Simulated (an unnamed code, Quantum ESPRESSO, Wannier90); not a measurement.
# Ballistic channels from Wannier functions: zigzag Ge chain, bond 2.35 Å, width 0.8 Å, part 5 of 5

Aim: a Wannier model and the conductance steps that follow from it, for this wire: zigzag Ge chain, bond 2.35 Å, width 0.8 Å.

Quantum ESPRESSO 7.5 and Wannier90 3.1.0; plane-wave DFT, PBE, PseudoDojo norm-conserving pseudopotentials; cross-check by the unnamed code with PAW datasets.

So far. Step 2 (SCF with pw.x): The run needed 9 iterations to bring the estimated error under 1e-07 Ry; the largest force on any atom, held or free, is 0.91 eV/Å. Step 6 (Wannier functions and transport): Bands and channels are those of the Wannier model: bands that were not projected, and all outside the frozen window, are missing or only approximate.

## (10) Cross-check with the unnamed code

A second code with its own PAW datasets, on the same atoms.

Level of this step: plane-wave DFT, PBE, unnamed-code PAW (unnamed code).

The input, input.yaml:

```yaml
crystal:
  lattice:
    - [9.0, 0.0, 0.0]
    - [0.0, 8.0, 0.0]
    - [0.0, 0.0, 4.4192759588]
  atoms:
    - { symbol: Ge, position: [-0.0444444444, 0.0, 0.0] }
    - { symbol: Ge, position: [0.0444444444, 0.0, 0.5] }
kpoints:
  mp_grid: { grid: [1, 1, 16] }
hamiltonian:
  xc: pbe
scf:
  occupations: { method: fermi_dirac, width: 0.05 }
  convergence: { dr2_threshold: 1.0e-08 }
output:
  transmission:
    leads: [[0, 0]]
    e_range: [-4.0, 2.0]
    de: 0.05
    kmesh: [1, 1]
    reduced_basis: true
```

Launch:

```bash
$ dft run input.yaml --threads 2 --pin off --max-ram 4096MiB --backend cpu --events-out ev --progress --plain --runs-dir out
```

Numbers of over 12 decimals in the logs are rounded to 6 here.

The program printed:

```text
Engine: dft, x86_64-unknown-linux-gnu
Pseudopotentials: kind: paw
Pseudopotential: Ge, paw, valence charge 14, recommended cutoff 420 eV (normal), Ge.paw
Functional definition: PBE
  parameter kappa = 0.804
  parameter beta = 0.066725
  exchange = pbe_x(kappa = kappa, mu = beta*pi^2/3)
  correlation = pbe_c(beta = beta)
Crystal: 2 atoms, lattice volume = 318.188 Å³
Basis set: ecut = 420 eV, 6203 PW (Γ)
Bands: 18, of which v1, the nominal top of the filled ones, is band 14 counted from 1 (13 counted from 0)
Symmetry: 8 space group operations
Space group: Pmma (ITA 51), of the structure as read, at distance tolerance 6.8e-5 Å
k-points: 9 of 16
Non-local potential: Ge, projectors of the file, l = 0: 2, l = 1: 2, l = 2: 3, l = 3: 1
PAW form: soft (Blöchl's): semilocal exchange-correlation on the pseudo side does not see the compensation charge
PAW one-centre angular grid: Ge, 590 points (default); XC on 64 Gauss nodes
Initial density: superposition of atomic densities (neutral atoms: chi_scale 0, normalization atom), corrected by the library's trained network
Initial wavefunctions: pseudopotential atomic-orbital guess
Functional: x = pbe(κ = 0.804, μ = 0.219515), c = pbe(β = 0.066725)
SCF iter   1: F=—  HF=-8587.218254 eV  |F-HF|=—  |Δ(HF+E_count)|=         —  Δρ=9.93e-4  dr2=4.23e-3  ethr=1.77e-3  ⟨swp⟩=6.1  Hψ=823  notcnv=0
preconditioner: auto → LDOS  [insulator: Δε(μ)=0.191 eV  Ē_g=7.203 eV  σ=0.050 eV  W_gap=0.70  n_scr=38 (ndim 8)  ℏωp=5.9 eV  f_vac=0.720  D(μ)=2.35/eV (n_scr^D=8)  ε∞_Penn≈1.7  β→1.0]
SCF iter   2: F=—  HF=-8587.222943 eV  |F-HF|=—  |Δ(HF+E_count)|=   4.69e-3  Δρ=6.08e-4  dr2=1.22e-3  ethr=1.51e-5  ⟨swp⟩=3.1  Hψ=408  notcnv=0
SCF iter   3: F=—  HF=-8587.222619 eV  |F-HF|=—  |Δ(HF+E_count)|=   3.25e-4  Δρ=1.58e-4  dr2=1.22e-4  ethr=4.36e-6  ⟨swp⟩=2.0  Hψ=323  notcnv=0
SCF iter   4: F=—  HF=-8587.222607 eV  |F-HF|=—  |Δ(HF+E_count)|=   1.15e-5  Δρ=5.73e-5  dr2=1.70e-5  ethr=4.37e-7  ⟨swp⟩=2.0  Hψ=290  notcnv=0
SCF iter   5: F=—  HF=-8587.222616 eV  |F-HF|=—  |Δ(HF+E_count)|=   8.40e-6  Δρ=3.00e-5  dr2=2.83e-6  ethr=6.06e-8  ⟨swp⟩=2.0  Hψ=291  notcnv=0
SCF iter   6: F=—  HF=-8587.222632 eV  |F-HF|=—  |Δ(HF+E_count)|=   1.64e-5  Δρ=7.37e-6  dr2=1.76e-7  ethr=1.01e-8  ⟨swp⟩=2.0  Hψ=291  notcnv=0
SCF iter   7: F=-8587.222632 eV  HF=-8587.222632 eV  |F-HF|=4.07e-9  |Δ(HF+E_count)|=   4.27e-7  Δρ=1.48e-6  dr2=4.80e-9  ethr=3.57e-11  ⟨swp⟩=2.6  Hψ=599  notcnv=0
SCF 1 converged in 7 iterations: F = -8587.222632 eV  dr2 = 4.80e-9
  greatest PAW one-centre occupation: 0.998 electrons in one spin orbital (limit 2), on the Ge atom at site 1 (counted from 0), in its partial waves of l = 2
transmission: 6 of 36 steps passed
transmission: 12 of 36 steps passed
[...]
transmission: 36 of 36 steps passed
SCF converged after 7 iterations
Free energy (F): -8587.222632 eV
Harris-Foulkes:  -8587.222632 eV  (|F-HF|=4.07e-9)
Internal energy: -8587.203639 eV  (E = F + TS)
E sigma→0 (E₀):  -8587.213136 eV
Entropy (-TS):   -0.018994 eV (-9.497 meV/atom)
Fermi energy:    -2.767021 eV
--- Per-component energies (eV) ---
  E_band       = -605.042999
  E_kinetic    = 218.095995
  E_local      = -9312.634215  (includes V_loc(G=0)·N_el)
  E_nonlocal   = 831.596759
  E_hartree    = 4198.762374
  E_xc         = -147.881284
  E_vxc        = -124.375744  (∫ρ·V_xc dr)
  E_paw        = -4033.857311  (= ΣΔE_a)
  E_vpaw       = -615.251985  (= ΣTr[D̂ρ^β])
  E_aug_tail   = 0.000617  (compensation charges beyond the density's cutoff)
  E_ewald      = -341.286573
  E_smearing   = -0.018994  (= −TS)
  E_closure    = 0.000000  (closes the sum)
  Σ components = -8587.222632   (vs F -8587.222632, Δ=0.00e0)
--- Band table (eV; the first three rows and the last of 9) ---
  k-point 0: bands = [... 10 lower, -13.0364, -6.5144, -5.5478, -4.1441, -2.9100, -0.4723, 0.9372, 1.1191]
  k-point 1: bands = [... 10 lower, -13.0075, -6.8531, -5.3453, -4.1140, -2.6864, -0.5064, 0.8585, 1.0972]
  k-point 2: bands = [... 10 lower, -12.9207, -7.4924, -5.0537, -4.0236, -2.0776, -0.6304, 0.6191, 1.0448]
  k-point 8: bands = [... 10 lower, -11.1725, -11.1725, -3.1303, -3.1303, -2.2756, -2.2756, 2.3238, 2.3238]
--- Transmission ---
  basis      : 629 plane waves across, 6 finite elements along
  points     : 1, standing for a mesh of 1 x 1
  energies   : 121 from -4.000000 to 2.000000 eV about the Fermi level, 0.050000 eV apart; the leads are filled to 0.000000 eV, and channels, transmission and decay are at 0.000000 eV
  crystal 0  : Ge2, at the sites [0, 0], period 4.4193 Å: whole cells are its period
    offset         : up to 0.0000 Å between an atom of the period and one for which it stands
    channels       : 3.000000e0 a spin
    conductance    : none, the energies end too early or step too widely for 300 K: set another output.transmission.e_range or a lower de, or, where they end at an eighth of basis.ecutwfc, a higher one
```

Wall time 57 s (2 threads of Intel Xeon Platinum 8259CL at 2.50GHz (Skylake/Cascade Lake), shared host); peak memory 0.62 GiB.

This step gave:

* free energy: -8587.2226 eV
* energy at zero smearing: -8587.2131 eV
* smearing term TS: 0.01899 eV
* Fermi energy: -2.767 eV
* symmetry operations: 8
* lead channels at the Fermi level, one spin: 3

Per spin. Table of open channels by energy, zero at the Fermi level:

energy (eV), open channels and a bar:
```
   -4.000       1.00 ##########
   -3.800       1.00 ##########
   -3.600       0.00 
   -3.400       0.00 
   -3.200       0.00 
   -3.000       0.00 
   -2.800       0.00 
   -2.600       1.00 ##########
   -2.400       1.00 ##########
   -2.200       1.00 ##########
   -2.000       1.00 ##########
   -1.800       1.00 ##########
   -1.600       1.00 ##########
   -1.400       1.00 ##########
   -1.200       2.00 ####################
   -1.000       2.00 ####################
   -0.800       2.00 ####################
   -0.600       2.00 ####################
   -0.400       2.00 ####################
   -0.200       2.00 ####################
    0.000       3.00 ##############################
    0.200       3.00 ##############################
    0.400       3.00 ##############################
    0.600       3.00 ##############################
    0.800       3.00 ##############################
    1.000       3.00 ##############################
    1.200       3.00 ##############################
    1.400       3.00 ##############################
    1.600       3.00 ##############################
    1.800       3.00 ##############################
    2.000       3.00 ##############################
```

## (11) By hand

3 channels × 77.48 µS = 232 µS, a two-terminal resistance of 12.906/3 = 4.30 kΩ whatever the wire's length, as long as nothing scatters.

## (12) Summary of results

```
open channels at the Fermi level, per spin : 3
total spread                               : 19.8 Å²
gauge-invariant spread                     : 17.0 Å²
largest band misfit in the frozen window   : 0.0210 eV
channels at the Fermi level by unnamed     : 3
```

**Reading.** The wire offers 3 channels per spin at the Fermi level. Between -4 and 1.5 eV the channel count from Wannier functions equals that from the unnamed code's layer matching at 95 % of the energies; outside the frozen window the Wannier bands are not held to the plane-wave ones. Each plane-wave level in the frozen window has a Wannier level within 0.03 eV; this test doesn't see extra bands that a model may add. The wire is perfect, so the conductance only counts bands: each channel, with its partner of the other spin, carries G₀ = 2e²/h. It was run without spin polarisation, which was not tested. It is as built, with forces up to 0.9 eV/Å; relaxing the bonds would move the band edges.

[Logs are printed without paths, hosts, clocks, repeated set-up lines and the standing remarks that a program may print on its own settings, such as how far it seeks lower states.]

[Hosts, paths, dates, database ids (printed as entryN), source tags and the programs' standing remarks are cut or masked in the printed files.]

[Maps of the electrostatic potential energy from the unnamed code leave out the sawtooth potential of an applied field or a dipole correction, so their vacuum need not be flat; planar profiles and work functions include it.]
